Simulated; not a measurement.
## Tl2S (model cell, started as cuprite): phonons and vibrational spectra

The structure is cubic, space group Pn-3m (No. 224). The conventional cell has a = 6.637 Å, b = 6.637 Å, c = 6.637 Å, α = 90.00°, β = 90.00°, γ = 90.00°. Nearest to S lie 4 Tl at 2.87 Å. Nearest to Tl lie 2 S at 2.87 Å. Farther neighbours and most contacts between anions are not listed.

```xyz
6
Lattice="6.6368 0.0000 0.0000 0.0000 6.6368 0.0000 0.0000 0.0000 6.6368" Properties=species:S:1:pos:R:3 pbc="T T T"
S     0.0000    0.0000    0.0000
S     3.3184    3.3184    3.3184
Tl    1.6592    1.6592    1.6592
Tl    4.9776    4.9776    1.6592
Tl    4.9776    1.6592    4.9776
Tl    1.6592    4.9776    4.9776
```

* method: DFT PBEsol, scalar-relativistic, plane waves, PAW
* program: unnamed code
* settings of one run: cutoff 420 eV, 6×6×6 k-mesh, 2×2×2 q-mesh, Methfessel-Paxton occupations, smearing width 0.2 eV
* cost: 5 runs, 5.8 min in all on 8 threads of Arm Neoverse N1, shared host (the runs of this entry)
* notes: The structure was built from a prototype and need not be the compound’s stable phase. The program’s warnings: phonon interpolation lacks quadrupole term and vibrations at or below zero. With no gap, or one that is small against the smearing, the frequencies hang on the k mesh and the smearing, most of all near Kohn anomalies. Spin-orbit coupling is left out, which can matter for the heavy elements here. The starting cell was built on a prototype and not taken from a measurement, so the phase need not exist. These are harmonic frequencies at zero temperature: anharmonic shifts, linewidths and thermal expansion are left out.
* space group after relaxation (within 0.01 Å): Pn-3m
* volume per atom: 48.7 Å³
* electronic character: no gap on this mesh
* highest optical mode at the zone centre (no LO-TO term): 82.7 cm⁻¹
* lowest optical zone-centre mode: -147 cm⁻¹
* lowest mode on the q mesh (acoustic modes at Γ apart): -147 cm⁻¹
* highest frequency on the path or at a solved wavevector: 134 cm⁻¹
* imaginary modes on the 2×2×2 q mesh: yes

Modes are clearly imaginary (beyond 10i cm⁻¹) at 4 of the 4 irreducible wavevectors, most at Γ (147.2i cm⁻¹), so this structure is not a minimum of the energy. The optical modes at Γ span -147 to 83 cm⁻¹ (negative means imaginary).

[Logs are printed without paths, hosts, clocks, repeated set-up lines and the standing remarks that a program may print on its own settings, such as how far it seeks lower states.]

[Hosts, paths, dates, database ids (printed as entryN), source tags and the programs' standing remarks are cut or masked in the printed files.]
